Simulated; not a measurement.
# PtSe2/PtSe2 (1T bilayer): band gap by G0W0 on PBE, part 2 of 2

How far does one-shot GW move the PBE gap of PtSe2/PtSe2 (1T bilayer)?

PBE, then G0W0 on it, plane waves, PAW. Known limits of the many-body steps: not at the basis limit; coarse mesh for a sheet; no spin polarisation; d states lean on the start; no spin-orbit coupling.

So far. Step 3 (Bands along the symmetry lines): The gap is indirect, with the least direct gap 0.64 eV higher.

## Step 4: One-shot GW

Now the one-shot GW correction: screening in the RPA, then the self-energy of the levels asked for. This step takes PAW set soft_1 files.

This step: G0W0 on PBE, plane waves, PAW; PAW set soft_1.

input.yaml

```yaml
crystal:
  lattice:
    - [3.7216582853, 0.0, 0.0]
    - [-1.8608291427, 3.2230506193, 0.0]
    - [0.0, 0.0, 39.0]
  atoms:
    - { symbol: Pt, position: [0.0, 0.0, 0.4328692957] }
    - { symbol: Se, position: [0.3333333333, 0.6666666667, 0.4662805225] }
    - { symbol: Se, position: [0.6666666667, 0.3333333333, 0.3989890657] }
    - { symbol: Pt, position: [0.3333333333, 0.6666666667, 0.5671446757] }
    - { symbol: Se, position: [0.0, 0.0, 0.6010109343] }
    - { symbol: Se, position: [0.6666666667, 0.3333333333, 0.5335265406] }
  periodic: [true, true, false]
kpoints:
  mp_grid: { grid: [6, 6, 1] }
hamiltonian:
  xc: pbe
  pseudopotentials: { kind: paw, paw: { folder: soft_1 } }
scf:
  occupations: { method: fixed }
  convergence: { dr2_threshold: 1.0e-10 }
gw:
  n_empty_bands: 760
  ecut_chi: 80.0
  qp_bands: [v2, c2]
  qp_kpoints: band_edges
  screening: { model: contour_deformation }
```

Run with:

```sh
dft run input.yaml --threads 3 --pin off --max-ram 92160MiB --backend cuda --events-out ev --progress --plain --runs-dir out --devices 1 --max-vram 13GiB
```

Numbers of over 12 decimals in the logs are rounded to 6 here.

Log:

```text
GPUs: using 1 of 1 available (devices: 1).
[...]
GPU FFT provider: cuFFT
GPU libraries: cuBLAS 13.8.2, cuFFT 12.4.0, cuSOLVER 12.3.4
Crystal: 6 atoms, lattice volume = 467.809 Å³
Basis set: ecut = 420 eV, 9215 PW (Γ)
Bands: 60, of which v1, the nominal top of the filled ones, is band 50 counted from 1 (49 counted from 0)
Symmetry: 6 space group operations
[...]
k-points: 7 of 36 (time reversal used)
[...]
GPU buffer pool allocated for 168750 grid points (all kernels)
[...]
SCF iter   1: F=—  HF=-46929.621084 eV  |F-HF|=—  |Δ(HF+E_count)|=         —  Δρ=4.11e-2  dr2=8.69e0  ethr=3.10e-3  ⟨swp⟩=6.6  Hψ=1579  notcnv=0  defer=48
[...]
SCF iter  17: F=-46928.064135 eV  HF=-46928.064135 eV  |F-HF|=2.91e-10  |Δ(HF+E_count)|=  9.46e-11  Δρ=1.01e-7  dr2=5.73e-11  ethr=1.00e-12  ⟨swp⟩=22.3  Hψ=2593  notcnv=0
SCF 1 converged in 17 iterations: F = -46928.064135 eV  dr2 = 5.73e-11
[...]
the band table was solved once the SCF had ended and its energy, with any forces and stress, was formed, with the checks that follow a solve (2115 applications of the Hamiltonian). They found nothing against the state; the energy, forces and stress were not computed again (output.eigenvalues in the input reference)
[...]
G₀W₀ screening: q 1/7
[... further progress lines ...]
SCF converged after 17 iterations
Free energy (F): -46928.064135 eV
[...]
Internal energy: -46928.064135 eV  (E = F + TS)
E sigma→0 (E₀):  -46928.064135 eV
Fermi energy:    -5.162022 eV
[...]
--- Band table (eV; the first three rows and the last of 7) ---
  k-point 0: bands = [... 46 lower, -5.8949, -5.6516, -5.6516, -5.2796, -2.9348, -2.9348, -2.6361, -2.6361, ... 6 higher]
  k-point 1: bands = [... 46 lower, -5.9734, -5.8551, -5.6985, -5.1620, -4.0504, -3.7269, -3.2915, -2.8989, ... 6 higher]
  k-point 2: bands = [... 46 lower, -6.7249, -6.4755, -6.4535, -6.0530, -4.1711, -3.4054, -3.3976, -2.8893, ... 6 higher]
  k-point 6: bands = [... 46 lower, -6.9146, -6.7126, -6.5366, -6.5257, -4.3035, -3.9983, -3.8889, -3.3531, ... 6 higher]
  ° read free of the cell's end (the report's vacuum.weakly_bound_levels)
  °? not known for the slab's own: over its row's bound_up_to_ev there, or no deeper under its free states than its continued_xc_part_ev in size
--- G₀W₀: contour deformation, 7 samples at zero and on the imaginary axis and 1 off it, 36 q-points, 760 empty bands' worth ---
  eigenvalues of the whole cell's RPA ε∞ on this k-mesh (on a slab, of 1 + 4πα/V) = 1.2480, 6.2799, 6.2799; static W/v taken at q = 0 is 0.335062
  bands read: the sum over 810 bands ends inside a degenerate multiplet in 1 slot, whose members it reads at an even weight; the widest, k=0: bands 810 to 811 (counted from 1) at 1/2 each
  gw.qp_kpoints: band_edges: 6 of 7 stored k-points solved, in 1 pass; an edge of the gap read off the rows below is read off those points alone
    valence top: of the k-points left out ik 3 came nearest to being solved in a further pass, in band 50 (counted from 1, as in the quasiparticle table): it holds the edge there only if its correction is more favourable than any solved in that band by at least 1.750 eV; those differ by 0.081 eV
    conduction bottom: of the k-points left out ik 3 came nearest to being solved in a further pass, in band 51 (counted from 1, as in the quasiparticle table): it holds the edge there only if its correction is more favourable than any solved in that band by at least 0.815 eV; those differ by 0.068 eV
    ik  band        ε_KS         Σx   Σc(E_QP)       V_xc       Z   E_QP_lin       E_QP  E_QP is
     0    49     -5.6516   -17.6889     1.2831   -16.1426  0.7162    -5.9175    -5.9148  root
     0    50     -5.2796   -16.5277     0.8070   -15.4914  0.7188    -5.5107    -5.5090  root
     0    51     -2.9348   -17.0765    -2.8835   -20.3571  0.6914    -2.5280    -2.5377  root
     0    52     -2.9348   -17.0765    -2.8835   -20.3571  0.6914    -2.5280    -2.5377  root
     1    49     -5.6985   -19.4420     1.6764   -17.5061  0.7158    -5.9607    -5.9580  root
     1    50     -5.1620   -19.0858     1.1516   -17.7564  0.7197    -5.3407    -5.3398  root
     1    51     -4.0504   -16.4863    -2.4687   -19.2837  0.7224    -3.7177    -3.7217  root
     1    52     -3.7269   -16.0614    -2.6794   -19.0815  0.7166    -3.3804    -3.3863  root
     2    49     -6.4535   -21.1914     2.3770   -18.5374  0.7010    -6.7336    -6.7306  root
     2    50     -6.0530   -20.5227     2.1232   -18.1406  0.7031    -6.3149    -6.3119  root
     2    51     -4.1711   -17.0262    -2.5790   -19.9742  0.7186    -3.7970    -3.8022  root
     2    52     -3.4054   -16.1169    -3.0670   -19.5544  0.6936    -3.0307    -3.0351  root
     4    49     -5.8691   -19.2232     1.8201   -17.1191  0.7079    -6.1566    -6.1532  root
     4    50     -5.6027   -20.3890     1.7793   -18.3842  0.7139    -5.8301    -5.8282  root
     4    51     -4.1951   -15.9403    -2.6733   -18.9598  0.7205    -3.8443    -3.8489  root
     4    52     -4.0281   -16.3686    -2.7319   -19.4718  0.7180    -3.6511    -3.6567  root
     5    49     -6.4070   -22.2994     2.6663   -19.3590  0.6975    -6.6849    -6.6811  root
     5    50     -6.2532   -22.5106     2.6151   -19.6387  0.7003    -6.5132    -6.5101  root
     5    51     -4.1655   -16.2895    -2.7127   -19.3574  0.7181    -3.8053    -3.8102  root
     5    52     -3.8491   -16.1970    -2.9105   -19.4800  0.7108    -3.4696    -3.4767  root
     6    49     -6.5366   -24.5284     3.2009   -21.0776  0.6948    -6.7898    -6.7866  root
     6    50     -6.5257   -24.5993     3.2518   -21.0932  0.6905    -6.7830    -6.7799  root
     6    51     -4.3035   -16.6276    -2.7703   -19.7800  0.7182    -3.9158    -3.9214  root
     6    52     -3.9983   -15.9040    -3.0133   -19.2805  0.7118    -3.6292    -3.6352  root
```

Wall time 65 s (1 × NVIDIA H100 80GB HBM3 (shared by 6 runs) with 3 threads of AMD EPYC 7R13 (Zen 3), shared host); peak memory 2.8 GiB; 93 s of CPU time.

This step gave:

```yaml
bands_summed: 810
plane_waves_in_the_screening_matrix: 771
q_points_in_the_mesh: 36
g0w0_gap_on_the_mesh: 1.418 eV
k_of_the_valence_top: 0, 0.1667, 0
k_of_the_conduction_bottom: 0.3333, 0.3333, 0
starting_gap_on_the_mesh: 0.8585 eV
z_at_the_valence_top: 0.7197
z_at_the_conduction_bottom: 0.7182
least_direct_g0w0_gap_on_the_computed_points: 1.618 eV
```

The gap on the mesh goes from 0.86 eV to 1.42 eV, a correction of +0.56 eV. Between the two edge states, bare exchange in place of the xc potential would open the gap by 4.48 eV, and correlation takes back 3.92 eV. The start differs from the 0.44 eV found before because this mesh misses an edge.

Limits: finite bands, cutoff and mesh; coarse mesh for a sheet; no spin polarisation; d states lean on the start; no spin-orbit coupling. v1 is the top filled band, c1 the lowest empty one. Levels before and after the correction, in eV, zero at the valence-band top of each column:

```
           conduction bottom  valence top
Kohn-Sham               0.86         0.00
     G0W0               1.42         0.00
```

```
                        level  occupation  energy (eV)
Kohn-Sham      (0 0.167 0) v2           2       -0.536
Kohn-Sham      (0 0.167 0) v1           2        0.000
Kohn-Sham      (0 0.167 0) c1           0        1.112
Kohn-Sham      (0 0.167 0) c2           0        1.435
Kohn-Sham  (0.333 0.333 0) v2           2       -1.375
Kohn-Sham  (0.333 0.333 0) v1           2       -1.364
Kohn-Sham  (0.333 0.333 0) c1           0        0.859
Kohn-Sham  (0.333 0.333 0) c2           0        1.164
     G0W0      (0 0.167 0) v2           2       -0.618
     G0W0      (0 0.167 0) v1           2        0.000
     G0W0      (0 0.167 0) c1           0        1.618
     G0W0      (0 0.167 0) c2           0        1.953
     G0W0  (0.333 0.333 0) v2           2       -1.447
     G0W0  (0.333 0.333 0) v1           2       -1.440
     G0W0  (0.333 0.333 0) c1           0        1.418
     G0W0  (0.333 0.333 0) c2           0        1.705
```

The parts of the quasiparticle energy at the two band edges (eV; QP = start + Σx + Σc − Vxc):

```
 run               edge  start      Σx     Σc     Vxc     Z     QP
G0W0        valence top  -5.16  -19.09   1.15  -17.76  0.72  -5.34
G0W0  conduction bottom  -4.30  -16.63  -2.77  -19.78  0.72  -3.92
```

## Step 5: What spin-orbit coupling does to the gap

The many-body steps leave out spin-orbit coupling, so its effect is taken from a two-component run, with twice the bands.

This step: DFT, PBE with spin-orbit coupling, plane waves, PAW; PAW set soft_1.

Edit input.yaml of step 4 so:

```diff
@@ -15,13 +15,27 @@
   mp_grid: { grid: [6, 6, 1] }
+  band_path:
+    path:
+      - [0.0, 0.0, 0.0]
+      - [0.5, 0.0, 0.0]
+      - [0.3333333333, 0.3333333333, 0.0]
+      - [0.0666666667, 0.0666666667, 0.0]
+      - [0.25, 0.0, 0.0]
+      - [0.2, 0.0, 0.0]
+    npoints: 1
 hamiltonian:
   xc: pbe
-  pseudopotentials: { kind: paw, paw: { folder: soft_1 } }
+  pseudopotentials: { kind: paw_fr, paw: { folder: soft_1 } }
 scf:
-  occupations: { method: fixed }
-  convergence: { dr2_threshold: 1.0e-10 }
-gw:
-  n_empty_bands: 760
-  ecut_chi: 80.0
-  qp_bands: [v2, c2]
-  qp_kpoints: band_edges
-  screening: { model: contour_deformation }
+  occupations: { method: fermi_dirac, width: 0.02 }
+  n_extra_bands: 12
+magnetization:
+  noncollinear: true
+  spin_orbit: true
+output:
+  eigenvalues: true
+  forces: true
+  stress: true
+  write_density: true
+  write_potential: true
+  elf: true
+  volumetric_format: npy
```

Log:

```text
[...]
GPUs: using 1 of 1 available (devices: 1).
[...]
non-collinear run that drives no moment, with spin-orbit: no starting moment large enough to seed its density (crystal.atoms[].spin), no starting occupations that ask for one, no magnetisation constraint and no magnetic field, so the semilocal B_xc is pinned to zero
[...]
GPU FFT provider: cuFFT
GPU libraries: cuBLAS 13.8.2, cuFFT 12.4.0, cuSOLVER 12.3.4
Crystal: 6 atoms, lattice volume = 467.809 Å³
Basis set: ecut = 420 eV, 9215 PW (Γ), exchange–correlation on 50×50×540 points (8 copies of the dense FFT grid, shifted against one another)
Bands: 112, of which v1, the nominal top of the filled ones, is band 100 counted from 1 (99 counted from 0)
Symmetry: 6 space group operations + 6 with time reversal
[...]
k-points: 7 of 36 (time reversal used)
Projection manifold: j_resolved (fully-relativistic pseudo-atomic orbitals)
[...]
GPU buffer pool allocated for 168750 grid points (all kernels)
[...]
SCF iter   1: F=—  HF=-46999.837751 eV  |F-HF|=—  |Δ(HF+E_count)|=         —  Δρ=4.28e-2  dr2=9.96e0  dr2_m=0.00e0 (ungated)  ethr=3.10e-3  |M|=0.00e0 ∫|m|=0.00e0 μB  |m|>n=0.0e0 m-floor=0.0e0 τ_xc=0.0e0  β_m=0.30  ⟨swp⟩=15.0  Hψ=5187  notcnv=0
[...]
spin=Noncollinear: Resta preconditioning applied to the charge; magnetization (m_x, m_y, m_z) channels mix plain (no charge-response kernel on spin).
[...]
Absolute magnetization: 0.0000 μB (∫|m|)
  site 0: m = (+0.0000, +0.0000, +0.0000) μB, |m| = 0.0000 μB  (R = 1.04 Å)
  site 1: m = (+0.0000, +0.0000, +0.0000) μB, |m| = 0.0000 μB  (R = 1.04 Å)
  site 2: m = (+0.0000, +0.0000, +0.0000) μB, |m| = 0.0000 μB  (R = 1.04 Å)
  site 3: m = (+0.0000, +0.0000, +0.0000) μB, |m| = 0.0000 μB  (R = 1.04 Å)
  site 4: m = (+0.0000, +0.0000, +0.0000) μB, |m| = 0.0000 μB  (R = 1.04 Å)
  site 5: m = (+0.0000, +0.0000, +0.0000) μB, |m| = 0.0000 μB  (R = 1.04 Å)
Free energy (F): -46998.033729 eV
[...]
Internal energy: -46998.033729 eV  (E = F + TS)
E sigma→0 (E₀):  -46998.033729 eV
Fermi energy:    -4.692085 eV
[...]
--- Forces (eV/Å), atoms counted from 1 ---
  atom   1  Pt     0.00000000     0.00000000    -0.10356649
  atom   2  Se     0.00000000    -0.00000000    -0.04308104
  atom   3  Se    -0.00000000     0.00000000    -0.12418661
  atom   4  Pt     0.00000000     0.00000000     0.10240774
  atom   5  Se    -0.00000000    -0.00000000     0.12436938
  atom   6  Se     0.00000000    -0.00000000     0.04407729
  max |Σ_I F_I| component: 2.03e-5 eV/Å
--- 2D stress c σ (N/m, compression-positive) ---
        3.125705       0.000000       0.000000
        0.000000       3.125705       0.000000
        0.000000       0.000000       0.000000
  P = ½ c Tr σ = 3.1257 N/m
--- Band table (eV; the first three rows and the last of 7) ---
  k-point 0: bands = [... 96 lower, -5.4465, -5.4465, -5.2135, -5.2135, -2.9611, -2.9611, -2.9124, -2.9124, ... 8 higher]
  k-point 1: bands = [... 96 lower, -5.6338, -5.6210, -5.1194, -5.1021, -4.0639, -4.0236, -3.7468, -3.7158, ... 8 higher]
  k-point 2: bands = [... 96 lower, -6.3299, -6.2939, -5.9603, -5.9462, -4.1520, -4.1426, -3.4359, -3.4120, ... 8 higher]
  k-point 6: bands = [... 96 lower, -6.6041, -6.4714, -6.4478, -6.4290, -4.3092, -4.2583, -4.0109, -3.9829, ... 8 higher]
[key lines of the parts left out:]
SCF converged after 13 iterations
Magnetization: |M| = 0.0000 μB,  M = (+0.0000, +0.0000, +0.0000) μB
```

The job ended after 14 s (1 × NVIDIA H100 80GB HBM3 (shared by 6 runs) with 3 threads; peak memory 1.5 GiB; 23 s of CPU time).

Numbers from this step:

```
gap                             : 0.3919 eV
valence top at                  : k = (0.067, 0.067, 0.000)
conduction bottom at            : k = (0.250, 0.000, 0.000)
least direct gap                : 0.9898 eV
cell height                     : 39.00 Å
thickness between outer atoms   : 7.879 Å
ionisation potential (top face) : 4.831 eV
electron affinity (top face)    : 4.439 eV
```

The gap stands −0.05 eV against PBE.

With spin-orbit coupling the PBE gap goes from 0.439 eV to 0.392 eV, a change of −0.048 eV, read at the same corners and edge points and on the mesh. Added to the G0W0 gap, 1.418 eV, it gives 1.371 eV.

## Step 6: Results

- PBE gap: 0.44 eV, indirect
- G0W0 gap on the mesh: 1.42 eV, from k = (0.000, 0.167, 0.000) to k = (0.333, 0.333, 0.000)
- with the spin-orbit change: 1.37 eV
- GW settings: 6×6×1 mesh, 760 empty bands, screening to 80 eV, PAW set soft_1 files
- known limits: not at the basis limit; coarse mesh for a sheet; no spin polarisation; d states lean on the start

What this shows: The starting gap on the GW mesh lies 0.42 eV above that of the first step, which used other files or more points, so the gap over the zone is lower by roughly that much. G0W0 changes the gap by +0.56 eV, from 0.86 eV to 1.42 eV on the mesh: the valence edge shifts by −0.18 eV and the conduction edge by +0.38 eV on the run's own scale; in a sheet such absolute shifts are far from their band limit. Z is 0.72 and 0.72 at the edges, as usual for well-defined quasiparticles. The GW step took 65 s, about 5.4 times the 12 s of the PBE step. The run is at finite bands, cutoff and mesh; with a second rung (360 bands and 44 eV gave 1.36 eV, 810 bands and 80 eV 1.42 eV), a line in one over the bands estimates the limit at 1.47 eV on this mesh. The mesh in the plane is coarse for a sheet; gap and any exciton binding can still move on denser ones. The runs have no spin polarisation. For a closed low-spin shell that is the natural state; where a d or f shell is open it is a constraint, and the gap is then not the crystal's own. With d states at the gap, one-shot GW leans hard on its start.

[Paths, hosts, dates, memory and timing lines, banners, echoed tables and standing remarks are left out of the program output.]

[Logs are printed without paths, hosts, clocks, repeated set-up lines and the standing remarks that a program may print on its own settings, such as how far it seeks lower states.]

[Runs of the session that timed out or met a known fault of the program may be left out.]

[Cells called generated may have been cut or substituted from an entry of the Crystallography Open Database or the Materials Project.]

[Hosts, paths, dates, database ids (printed as entryN), source tags and the programs' standing remarks are cut or masked in the printed files.]
